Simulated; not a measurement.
# Superlattices: InGaP2 by DFT and G0W0

Wanted: a short ladder of methods on each member of a series (InGaP2; superlattices).

Method: PBEsol, HSE06 and G0W0, plane waves, PAW.

The structure was built from a prototype and need not be the compound's stable phase.

## 1. Starting point

It takes space group P-4m2 (No. 115, tetragonal). The conventional cell has a = 3.992 Å, b = 3.992 Å, c = 5.684 Å, α = 90.00°, β = 90.00°, γ = 90.00°. Nearest to Ga lie 4 P at 2.38 Å. P has 2 Ga at 2.38 Å and 2 In at 2.52 Å nearest. In has 4 P at 2.52 Å nearest. It derives from GaP. Farther neighbours are not listed. That group holds within 0.01 Å; judged at 0.001 Å it is Pmm2 (No. 25).

The structure was relaxed with PBEsol. The runs that relaxed it are not among those shown.

## 2. InGaP2, (GaP)1(InP)1 along [001]: PBEsol

The cheap functional maps the bands first; the places of the edges decide which points the dearer methods must see.

This step: DFT, PBEsol, plane waves, PAW; PAW set soft_1.

The input, input.yaml:

```yaml
crystal:
  lattice:
    - [3.9934977685, 0.0, 0.0]
    - [0.0, 3.9912654442, 0.0]
    - [0.0, 0.0, 5.684030247]
  atoms:
    - { symbol: Ga, position: [0.0, 0.0, 0.1160816638] }
    - { symbol: P, position: [0.5, 0.0, 0.3446070586] }
    - { symbol: In, position: [0.5, 0.5, 0.6160108599] }
    - { symbol: P, position: [0.0, 0.5, 0.8870576487] }
kpoints:
  mp_grid: { grid: [6, 6, 4] }
  band_path:
    path:
      - [[0.0, 0.0, 0.0], [0.5, 0.0, 0.0], [0.5, 0.5, 0.0], [0.0, 0.5, 0.0], [0.0, 0.0, 0.0], [0.0, 0.0, 0.5], [0.5, 0.0, 0.5], [0.5, 0.5, 0.5], [0.0, 0.5, 0.5], [0.0, 0.0, 0.5]]
      - [[0.5, 0.0, 0.0], [0.5, 0.0, 0.5]]
      - [[0.0, 0.5, 0.0], [0.0, 0.5, 0.5]]
      - [[0.5, 0.5, 0.0], [0.5, 0.5, 0.5]]
    npoints: 10
hamiltonian:
  xc: pbesol
  pseudopotentials: { kind: paw, paw: { folder: soft_1 }, xc_functional: pbe }
scf:
  occupations: { method: fermi_dirac, width: 0.02 }
  n_extra_bands: 5
output:
  eigenvalues: true
  write_density: true
  write_potential: true
  elf: true
  volumetric_format: npy
```

On the command line:

```console
dft run input.yaml --threads 4 --pin off --max-ram 17510MiB --backend cpu --events-out ev --progress --plain --runs-dir out
```

Numbers of over 12 decimals in the logs are rounded to 6 here.

Output:

```text
scf.n_extra_bands = 5 over 18 filled bands (N_el = 36.0): the run solves 23 bands
Engine: dft, aarch64-unknown-linux-gnu
Pseudopotentials: kind: paw
Pseudopotential: Ga, paw, valence charge 13, recommended cutoff 420 eV (normal), soft_1/Ga.paw
Pseudopotential: P, paw, valence charge 5, recommended cutoff 420 eV (normal), soft_1/P.paw
Pseudopotential: In, paw, valence charge 13, recommended cutoff 420 eV (normal), soft_1/In.paw
Functional definition: PBEsol
  exchange = pbesol_x
  correlation = pbesol_c
Crystal: 4 atoms, lattice volume = 90.598 Å³
Basis set: ecut = 420 eV, 1787 PW (Γ)
Bands: 23, of which v1, the nominal top of the filled ones, is band 18 counted from 1 (17 counted from 0)
Symmetry: 4 space group operations
Space group: Pmm2 (ITA 25), of the structure as read, at distance tolerance 4.5e-5 Å
k-points: 48 of 144 (time reversal used)
Non-local potential: Ga, projectors of the file, l = 0: 2, l = 1: 2, l = 2: 3, l = 3: 1
Non-local potential: P, projectors of the file, l = 0: 2, l = 1: 2, l = 2: 1
Non-local potential: In, projectors of the file, l = 0: 2, l = 1: 2, l = 2: 2, l = 3: 1
PAW form: soft (Blöchl's): semilocal exchange-correlation on the pseudo side does not see the compensation charge
PAW frozen core: Ga, regenerated for the run's functional, and the local potential with it (the file was generated under x = pbe(κ = 0.804, μ = 0.219515), c = pbe(β = 0.066725))
PAW frozen core: P, regenerated for the run's functional, and the local potential with it (the file was generated under x = pbe(κ = 0.804, μ = 0.219515), c = pbe(β = 0.066725))
PAW frozen core: In, regenerated for the run's functional, and the local potential with it (the file was generated under x = pbe(κ = 0.804, μ = 0.219515), c = pbe(β = 0.066725))
PAW one-centre angular grid: Ga, 590 points (default); XC on 64 Gauss nodes
PAW one-centre angular grid: P, 110 points (default); XC on 64 Gauss nodes
PAW one-centre angular grid: In, 590 points (default); XC on 64 Gauss nodes
Initial density: superposition of atomic densities (chi_scale 0.1, normalization cell, long waves kept (reshape's long-wave potential 0.01 eV rms))
Initial wavefunctions: pseudopotential atomic-orbital guess
Functional: x = pbesol(κ = 0.804, μ = 0.123457), c = pbesol(β = 0.046)
SCF iter   1: F=—  HF=-10750.252101 eV  |F-HF|=—  |Δ(HF+E_count)|=         —  Δρ=3.83e-2  dr2=1.37e0  ethr=3.10e-3  ⟨swp⟩=7.6  Hψ=6271  notcnv=0
preconditioner: auto → Resta (q_TF=auto, 2.339 Å⁻¹)  ε∞=3.9  [insulator: Δε(μ)=1.150 eV  Ē_g=13.701 eV  σ=0.020 eV  W_gap=1.00  n_scr=20 (ndim 8)  ℏωp=23.4 eV  f_vac=0.000  D(μ)=0.00/eV (n_scr^D=0)  ε∞_Penn≈3.9]
SCF iter   2: F=—  HF=-10749.943919 eV  |F-HF|=—  |Δ(HF+E_count)|=   3.08e-1  Δρ=2.14e-2  dr2=3.33e-1  ethr=3.10e-3  ⟨swp⟩=2.8  Hψ=1927  notcnv=0  defer=48
SCF iter   3: F=—  HF=-10749.891110 eV  |F-HF|=—  |Δ(HF+E_count)|=   5.28e-2  Δρ=4.51e-3  dr2=2.02e-2  ethr=9.24e-4  ⟨swp⟩=2.0  Hψ=2104  notcnv=0  defer=48
SCF iter   4: F=—  HF=-10749.882568 eV  |F-HF|=—  |Δ(HF+E_count)|=   8.54e-3  Δρ=2.12e-3  dr2=4.63e-3  ethr=5.60e-5  ⟨swp⟩=3.0  Hψ=2267  notcnv=0  defer=48
SCF iter   5: F=—  HF=-10749.881677 eV  |F-HF|=—  |Δ(HF+E_count)|=   8.90e-4  Δρ=7.29e-4  dr2=6.14e-4  ethr=1.29e-5  ⟨swp⟩=2.0  Hψ=2110  notcnv=0  defer=48
SCF iter   6: F=—  HF=-10749.882210 eV  |F-HF|=—  |Δ(HF+E_count)|=   5.33e-4  Δρ=2.18e-4  dr2=3.90e-5  ethr=1.71e-6  ⟨swp⟩=3.0  Hψ=2012  notcnv=0  defer=48
SCF iter   7: F=—  HF=-10749.882236 eV  |F-HF|=—  |Δ(HF+E_count)|=   2.56e-5  Δρ=3.35e-5  dr2=7.05e-7  ethr=1.08e-7  ⟨swp⟩=2.0  Hψ=1727  notcnv=0  defer=48
SCF iter   8: F=-10749.882238 eV  HF=-10749.882238 eV  |F-HF|=9.28e-8  |Δ(HF+E_count)|=   1.80e-6  Δρ=9.52e-6  dr2=5.22e-8  ethr=2.78e-10  ⟨swp⟩=10.3  Hψ=4764  notcnv=0
SCF 1 converged in 8 iterations: F = -10749.882238 eV  dr2 = 5.22e-8
[...]
NSCF: frozen V_eff on 124 k-points
SCF converged after 8 iterations
Free energy (F): -10749.882238 eV
Harris-Foulkes:  -10749.882238 eV  (|F-HF|=9.28e-8)
Internal energy: -10749.882238 eV  (E = F + TS)
E sigma→0 (E₀):  -10749.882238 eV
Fermi energy:    7.498905 eV
--- Per-component energies (eV) ---
  E_band       = -112.879760
  E_kinetic    = 468.304904
  E_local      = -3023.282827  (includes V_loc(G=0)·N_el)
  E_nonlocal   = 301.823827
  E_hartree    = 1554.713356
  E_xc         = -348.452177
  E_vxc        = -267.393111  (∫ρ·V_xc dr)
  E_paw        = -7177.739080  (= ΣΔE_a)
  E_vpaw       = -701.754541  (= ΣTr[D̂ρ^β])
  E_aug_tail   = -0.000066  (compensation charges beyond the density's cutoff)
  E_ewald      = -2526.441250
  E_core_change = 1.191075  (= ΣΔE_core)
  E_smearing   = -0.000000  (= −TS)
  E_closure    = 0.000000  (closes the sum)
  Σ components = -10749.882238   (vs F -10749.882238, Δ=0.00e0)
--- Band table (eV; the first three rows and the last of 48) ---
  k-point 0: bands = [... 14 lower, 4.4178, 6.8470, 7.0385, 7.0456, 7.9414, 8.6627, 9.0116, 10.9385, ... 1 higher]
  k-point 1: bands = [... 14 lower, 4.6478, 5.3480, 6.4774, 6.4846, 8.6659, 8.9893, 9.8424, 10.4301, ... 1 higher]
  k-point 2: bands = [... 14 lower, 5.0596, 5.0688, 5.7970, 5.8036, 9.0592, 9.0971, 10.2459, 10.6918, ... 1 higher]
  k-point 47: bands = [... 14 lower, 3.6291, 3.7530, 3.7895, 3.7898, 11.3834, 11.3843, 11.4667, 11.5882, ... 1 higher]
```

It took 11 s on 4 threads of Arm Neoverse N1, shared host; peak memory 0.44 GiB; 39 s of CPU time.

Reading the cycles: dr2 is the Hartree energy of the density residual (eV), the measure of convergence; HF is the Harris–Foulkes estimate of the energy, which meets the free energy F at convergence.

Numbers from this step:

```yaml
filled_bands: 18
gap: 0.8958 eV
valence_top_at: Γ
conduction_bottom_at: Γ
least_direct_gap: 0.8958 eV
```

The gap is direct, at Γ.

The electronic bands at the labelled points (eV, zero at the top of the highest nominally filled band):

| point | band 15 | band 16 | band 17 | band 18 | band 19 | band 20 | band 21 | band 22 |
| --- | --- | --- | --- | --- | --- | --- | --- | --- |
| Γ | -2.63 | -0.20 | -0.01 | 0.00 | 0.90 | 1.62 | 1.97 | 3.89 |
| halfway | -2.68 | -2.23 | -1.28 | -0.25 | 1.84 | 2.76 | 3.99 | 4.35 |
| X | -3.35 | -3.07 | -1.51 | -0.85 | 2.38 | 3.54 | 4.82 | 5.15 |
| halfway | -3.01 | -2.81 | -2.65 | -2.08 | 2.48 | 2.92 | 2.99 | 3.51 |
| S | -2.75 | -2.58 | -2.58 | -2.38 | 1.51 | 1.51 | 1.70 | 2.08 |
| halfway | -3.01 | -2.81 | -2.65 | -2.09 | 2.48 | 2.92 | 2.99 | 3.51 |
| Y | -3.35 | -3.07 | -1.52 | -0.86 | 2.37 | 3.53 | 4.82 | 5.15 |
| halfway | -2.67 | -2.24 | -1.28 | -0.25 | 1.82 | 2.75 | 3.98 | 4.35 |
| Γ | -2.63 | -0.20 | -0.01 | 0.00 | 0.90 | 1.62 | 1.97 | 3.89 |
| halfway | -2.40 | -1.70 | -0.57 | -0.56 | 1.62 | 1.94 | 2.80 | 3.38 |
| Z | -1.99 | -1.98 | -1.25 | -1.24 | 2.01 | 2.05 | 3.20 | 3.65 |
| halfway | -1.75 | -1.70 | -1.57 | -1.01 | 2.10 | 2.79 | 4.10 | 4.22 |
| U | -1.48 | -1.13 | -1.10 | -0.75 | 1.12 | 1.64 | 4.26 | 4.63 |
| halfway | -3.28 | -2.78 | -1.84 | -1.83 | 3.04 | 3.23 | 3.98 | 4.11 |
| R | -3.42 | -3.29 | -3.26 | -3.26 | 4.34 | 4.34 | 4.42 | 4.54 |
| halfway | -3.28 | -2.78 | -1.84 | -1.83 | 3.03 | 3.23 | 3.98 | 4.11 |
| T | -1.48 | -1.13 | -1.09 | -0.75 | 1.12 | 1.63 | 4.25 | 4.63 |
| halfway | -1.76 | -1.70 | -1.57 | -1.01 | 2.09 | 2.78 | 4.10 | 4.22 |
| Z | -1.99 | -1.98 | -1.25 | -1.24 | 2.01 | 2.05 | 3.20 | 3.65 |
| jump to X | -3.35 | -3.07 | -1.51 | -0.85 | 2.38 | 3.54 | 4.82 | 5.15 |
| halfway | -2.20 | -2.15 | -1.49 | -0.80 | 1.94 | 2.70 | 4.26 | 4.65 |
| U | -1.48 | -1.13 | -1.10 | -0.75 | 1.12 | 1.64 | 4.26 | 4.63 |
| jump to Y | -3.35 | -3.07 | -1.52 | -0.86 | 2.37 | 3.53 | 4.82 | 5.15 |
| halfway | -2.20 | -2.15 | -1.50 | -0.81 | 1.94 | 2.69 | 4.25 | 4.64 |
| T | -1.48 | -1.13 | -1.09 | -0.75 | 1.12 | 1.63 | 4.25 | 4.63 |
| jump to S | -2.75 | -2.58 | -2.58 | -2.38 | 1.51 | 1.51 | 1.70 | 2.08 |

## 3. InGaP2, (GaP)1(InP)1 along [001]: G0W0

Now the one-shot GW correction: screening in the RPA, then the self-energy of the levels asked for. This step takes PAW set soft_1 files.

This step: G0W0 on PBEsol, plane waves, PAW; PAW set soft_1.

input.yaml, the sections that differ from step 2:

```yaml
kpoints:
  mp_grid: { grid: [4, 4, 4] }
scf:
  occupations: { method: fixed }
gw:
  n_empty_bands: 175
  ecut_chi: 90.0
  qp_bands: [v2, c2]
  qp_kpoints: band_edges
  screening: { model: contour_deformation }
# crystal, hamiltonian: as in step 2
# output: removed
```

Output:

```text
[...]
Crystal: 4 atoms, lattice volume = 90.598 Å³
Basis set: ecut = 420 eV, 1787 PW (Γ)
Bands: 22, of which v1, the nominal top of the filled ones, is band 18 counted from 1 (17 counted from 0)
Symmetry: 4 space group operations
[...]
k-points: 27 of 64 (time reversal used)
[...]
SCF iter   1: F=—  HF=-10750.188227 eV  |F-HF|=—  |Δ(HF+E_count)|=         —  Δρ=3.88e-2  dr2=1.41e0  ethr=3.10e-3  ⟨swp⟩=5.2  Hψ=2628  notcnv=0  defer=45
[...]
SCF iter   8: F=-10749.802777 eV  HF=-10749.802777 eV  |F-HF|=1.07e-7  |Δ(HF+E_count)|=   2.05e-6  Δρ=1.02e-5  dr2=6.01e-8  ethr=2.78e-10  ⟨swp⟩=8.0  Hψ=2942  notcnv=0
SCF 1 converged in 8 iterations: F = -10749.802777 eV  dr2 = 6.01e-8
[...]
NSCF: frozen V_eff on 27 k-points
G₀W₀ screening: q 1/27
[... further progress lines ...]
SCF converged after 8 iterations
Free energy (F): -10749.802777 eV
[...]
Internal energy: -10749.802777 eV  (E = F + TS)
E sigma→0 (E₀):  -10749.802777 eV
Fermi energy:    7.061292 eV
[...]
--- Band table (eV; the first three rows and the last of 27) ---
  k-point 0: bands = [... 14 lower, 4.4298, 6.8585, 7.0541, 7.0613, 7.9510, 8.6660, 9.0187, 10.9419]
  k-point 1: bands = [... 14 lower, 4.6601, 5.3582, 6.4911, 6.4982, 8.6707, 8.9978, 9.8504, 10.4342]
  k-point 2: bands = [... 14 lower, 5.0734, 5.0825, 5.8083, 5.8149, 9.0667, 9.1019, 10.2519, 10.6982]
  k-point 26: bands = [... 14 lower, 3.6406, 3.7637, 3.7958, 3.7961, 11.3909, 11.3918, 11.4772, 11.5994]
--- G₀W₀: contour deformation, 7 samples at zero and on the imaginary axis and 1 off it, 64 q-points, 175 empty bands' worth ---
  eigenvalues of the whole cell's RPA ε∞ on this k-mesh (on a slab, of 1 + 4πα/V) = 15.6080, 20.6086, 20.7404; static W/v taken at q = 0 is 0.050486
  gw.qp_kpoints: band_edges: 10 of 27 stored k-points solved, in 1 pass; an edge of the gap read off the rows below is read off those points alone
    valence top: of the k-points left out ik 1 came nearest to being solved in a further pass, in band 18 (counted from 1, as in the quasiparticle table): it holds the edge there only if its correction is more favourable than any solved in that band by at least 0.563 eV; those differ by 0.081 eV
    conduction bottom: of the k-points left out ik 1 came nearest to being solved in a further pass, in band 19 (counted from 1, as in the quasiparticle table): it holds the edge there only if its correction is more favourable than any solved in that band by at least 0.435 eV; those differ by 0.284 eV
    ik  band        ε_KS         Σx   Σc(E_QP)       V_xc       Z   E_QP_lin       E_QP  E_QP is
     0    17      7.0541   -16.9228     1.3885   -15.2116  0.7481     6.7283     6.7315  root
     0    18      7.0613   -16.9207     1.3871   -15.2111  0.7481     6.7357     6.7389  root
     0    19      7.9510   -10.3008    -3.7586   -14.4600  0.7652     8.3567     8.3515  root
     0    20      8.6660    -7.2197    -3.6919   -11.0454  0.7734     8.8002     8.7997  root
     3    17      5.7790   -15.6966     1.5328   -13.8182  0.7436     5.4293     5.4335  root
     3    18      6.8072   -16.7732     1.4889   -14.9511  0.7464     6.4705     6.4740  root
     3    19      8.8771    -7.8700    -3.9268   -12.0699  0.7642     9.1526     9.1502  root
     3    20      9.8077    -9.0157    -4.1469   -13.5042  0.7589    10.1534    10.1493  root
[...]
24    17      4.4781   -15.6557     2.1925   -13.0568  0.7253     4.0647     4.0717  root
    24    18      4.6774   -15.6622     2.1717   -13.0869  0.7259     4.2667     4.2738  root
    24    19      8.5630    -6.7761    -3.6735   -10.5657  0.7785     8.6794     8.6791  root
    24    20      8.5640    -6.7757    -3.6737   -10.5656  0.7785     8.6805     8.6801  root
```

The job ended after 2.4 min (4 threads; peak memory 0.91 GiB; 9 min of CPU time).

Numbers from this step:

| Quantity | Value |
| --- | --- |
| bands summed | 193 |
| RPA ε∞ on this mesh (eigenvalues) | 15.61, 20.61, 20.74 |
| plane waves in the screening matrix | 181 |
| q-points in the mesh | 64 |
| G0W0 gap on the mesh | 1.613 eV |
| k of the valence top | 0, 0, 0 |
| k of the conduction bottom | 0, 0, 0 |
| starting gap on the mesh | 0.8897 eV |
| Z at the valence top | 0.7481 |
| Z at the conduction bottom | 0.7652 |
| least direct G0W0 gap on the computed points | 1.613 eV |

The gap on the mesh goes from 0.89 eV to 1.61 eV, a correction of +0.72 eV. Between the two edge states, bare exchange in place of the xc potential would open the gap by 5.87 eV, and correlation takes back 5.15 eV.

## 4. InGaP2, (GaP)1(InP)1 along [001]: HSE06

The screened hybrid is the usual rung above semilocal functionals: a quarter of exact exchange, cut off beyond a few ångström.

This step: DFT, HSE06, plane waves, PAW; PAW set soft_1.

The input, input.yaml:

```yaml
crystal:
  lattice:
    - [3.9934977685, 0.0, 0.0]
    - [0.0, 3.9912654442, 0.0]
    - [0.0, 0.0, 5.684030247]
  atoms:
    - { symbol: Ga, position: [0.0, 0.0, 0.1160816638] }
    - { symbol: P, position: [0.5, 0.0, 0.3446070586] }
    - { symbol: In, position: [0.5, 0.5, 0.6160108599] }
    - { symbol: P, position: [0.0, 0.5, 0.8870576487] }
kpoints:
  mp_grid: { grid: [4, 4, 4] }
  band_path:
    path:
      - [0.0, 0.0, 0.0]
      - [0.5, 0.0, 0.0]
      - [0.5, 0.5, 0.0]
      - [0.0, 0.5, 0.0]
      - [0.0, 0.0, 0.5]
      - [0.5, 0.0, 0.5]
      - [0.5, 0.5, 0.5]
      - [0.0, 0.5, 0.5]
    npoints: 1
hamiltonian:
  xc: hse06
  pseudopotentials: { kind: paw, paw: { folder: soft_1 } }
scf:
  occupations: { method: fixed }
  n_extra_bands: 5
output:
  eigenvalues: true
```

Output:

```text
[...]
davidson cushion auto → on  (no smearing: the cushion is to keep the highest requested band from converging to the state above it; pin scf.eigensolver.cushion to override)
Crystal: 4 atoms, lattice volume = 90.598 Å³
Basis set: ecut = 420 eV, 1787 PW (Γ)
Bands: 23, of which v1, the nominal top of the filled ones, is band 18 counted from 1 (17 counted from 0)
Symmetry: 4 space group operations
[...]
k-points: 27 of 64 (time reversal used)
[...]
SCF iter   1: F=—  HF=-10893.720609 eV  |F-HF|=—  |Δ(HF+E_count)|=         —  Δρ=3.95e-2  dr2=1.56e0  ethr=1.00e-1  ⟨swp⟩=5.1  Hψ=1994  notcnv=0
[...]
SCF iter   6: F=-10893.423771 eV  HF=-10893.423836 eV  |F-HF|=6.50e-5  |Δ(HF+E_count)|=   1.85e-5  Δρ=1.58e-4  dr2=7.14e-5  ethr=4.32e-7  ⟨swp⟩=4.1  Hψ=1722  notcnv=0  defer=5
SCF 1 stopped early in 6 iterations: F = -10893.423771 eV  dr2 = 7.14e-5
[...]
hybrid outer 2: dexx = +1.836e-6 eV, tail = 4.97e-8 eV, Δε = 4.50e-3 eV (about 1.49e-4 eV left of the loop's levels)
[...]
hybrid SCF converged: 2 outer / 10 inner (+6 warm-up), last move |dexx| = 1.84e-6 eV, tail = 4.97e-8 eV
Stability not checked: this state was not tested for a lower state beside it, because the functional holds exact exchange (a hybrid, or Hartree-Fock), whose exchange loop this test does not read (fock_operator; see scf.lower_state_search)
Free energy (F): -10899.016702 eV
Frozen-core exchange: fock
[...]
Internal energy: -10899.016702 eV  (E = F + TS)
E sigma→0 (E₀):  -10899.016702 eV
Fermi energy:    6.719304 eV
[...]
--- Band table (eV; the first three rows and the last of 27) ---
  k-point 0: bands = [... 14 lower, 3.8795, 6.5577, 6.7117, 6.7193, 8.5632, 9.0827, 9.5567, 11.5351, ... 1 higher]
  k-point 1: bands = [... 14 lower, 4.1340, 5.0614, 6.1239, 6.1315, 9.1359, 9.5517, 10.4234, 11.0100, ... 1 higher]
  k-point 2: bands = [... 14 lower, 4.5923, 4.6019, 5.3860, 5.3930, 9.6067, 9.6182, 10.8334, 11.3532, ... 1 higher]
  k-point 26: bands = [... 14 lower, 3.0496, 3.1927, 3.2684, 3.2688, 11.9386, 11.9396, 12.2394, 12.3680, ... 1 higher]
```

It took 81 s on 4 threads; peak memory 2.3 GiB; 5 min of CPU time.

This step gave:

| Property | Result |
| --- | --- |
| gap | 1.844 eV |
| valence top at | Γ |
| conduction bottom at | Γ |
| least direct gap | 1.844 eV |
| exact-exchange fraction | 0.25 |

The gap stands +0.95 eV against PBEsol.

## 5. InGaP2, (GaP)1(InP)1 along [001]: PBEsol+SOC

The many-body steps leave out spin-orbit coupling, so its effect is taken from a two-component run, with twice the bands.

This step: DFT, PBEsol with spin-orbit coupling, plane waves, PAW; PAW set soft_1.

input.yaml, the sections that differ from step 4:

```yaml
kpoints:
  mp_grid: { grid: [6, 6, 4] }
  band_path:
    path:
      - [0.0, 0.0, 0.0]
      - [0.5, 0.0, 0.0]
      - [0.5, 0.5, 0.0]
      - [0.0, 0.5, 0.0]
      - [0.0, 0.0, 0.5]
      - [0.5, 0.0, 0.5]
      - [0.5, 0.5, 0.5]
      - [0.0, 0.5, 0.5]
    npoints: 1
hamiltonian:
  xc: pbesol
  pseudopotentials: { kind: paw_fr, paw: { folder: soft_1 }, xc_functional: pbe }
scf:
  occupations: { method: fermi_dirac, width: 0.02 }
  n_extra_bands: 10
magnetization:
  noncollinear: true
  spin_orbit: true
# crystal, output: as in step 4
```

Output:

```text
[...]
non-collinear run that drives no moment, with spin-orbit: no starting moment large enough to seed its density (crystal.atoms[].spin), no starting occupations that ask for one, no magnetisation constraint and no magnetic field, so the semilocal B_xc is pinned to zero
Crystal: 4 atoms, lattice volume = 90.598 Å³
Basis set: ecut = 420 eV, 1787 PW (Γ)
Bands: 46, of which v1, the nominal top of the filled ones, is band 36 counted from 1 (35 counted from 0)
Symmetry: 4 space group operations + 4 with time reversal
[...]
k-points: 48 of 144 (time reversal used)
Projection manifold: j_resolved (fully-relativistic pseudo-atomic orbitals)
[...]
SCF iter   1: F=—  HF=-10752.207941 eV  |F-HF|=—  |Δ(HF+E_count)|=         —  Δρ=3.84e-2  dr2=1.37e0  dr2_m=0.00e0 (ungated)  ethr=3.10e-3  |M|=0.00e0 ∫|m|=0.00e0 μB  |m|>n=0.0e0 m-floor=0.0e0 τ_xc=0.0e0  β_m=0.30  ⟨swp⟩=7.9  Hψ=11911  notcnv=0
[...]
SCF converged after 8 iterations
Magnetization: |M| = 0.0000 μB,  M = (+0.0000, +0.0000, +0.0000) μB
Absolute magnetization: 0.0000 μB (∫|m|)
  site 0: m = (+0.0000, +0.0000, +0.0000) μB, |m| = 0.0000 μB  (R = 0.98 Å)
  site 1: m = (+0.0000, +0.0000, +0.0000) μB, |m| = 0.0000 μB  (R = 0.98 Å)
  site 2: m = (+0.0000, +0.0000, +0.0000) μB, |m| = 0.0000 μB  (R = 1.04 Å)
  site 3: m = (+0.0000, +0.0000, +0.0000) μB, |m| = 0.0000 μB  (R = 0.98 Å)
Free energy (F): -10751.842494 eV
[...]
Internal energy: -10751.842494 eV  (E = F + TS)
E sigma→0 (E₀):  -10751.842494 eV
Fermi energy:    7.507663 eV
[...]
--- Band table (eV; the first three rows and the last of 48) ---
  k-point 0: bands = [... 32 lower, 7.0206, 7.0206, 7.0723, 7.0723, 7.9414, 7.9414, 8.6629, 8.6629, ... 6 higher]
  k-point 1: bands = [... 32 lower, 6.4466, 6.4466, 6.5087, 6.5087, 8.6654, 8.6654, 8.9882, 8.9882, ... 6 higher]
  k-point 2: bands = [... 32 lower, 5.7532, 5.7532, 5.8371, 5.8371, 9.0568, 9.0568, 9.0958, 9.0958, ... 6 higher]
  k-point 47: bands = [... 32 lower, 3.7638, 3.7638, 3.8354, 3.8354, 11.3820, 11.3820, 11.3830, 11.3830, ... 6 higher]
```

Wall time 36 s (4 threads); peak memory 0.85 GiB; 2.4 min of CPU time.

Numbers from this step:

| Item | Value |
| --- | --- |
| gap | 0.8691 eV |
| valence top at | Γ |
| conduction bottom at | Γ |
| least direct gap | 0.8691 eV |

The gap stands −0.03 eV against PBEsol.

[end of part 1 of 3]

[Paths, hosts, dates, memory and timing lines, banners, echoed tables and standing remarks are left out of the program output.]

[Logs are printed without paths, hosts, clocks, repeated set-up lines and the standing remarks that a program may print on its own settings, such as how far it seeks lower states.]

[Runs of the session that timed out or met a known fault of the program may be left out.]

[Cells called generated may have been cut or substituted from an entry of the Crystallography Open Database or the Materials Project.]

[Hosts, paths, dates, database ids (printed as entryN), source tags and the programs' standing remarks are cut or masked in the printed files.]
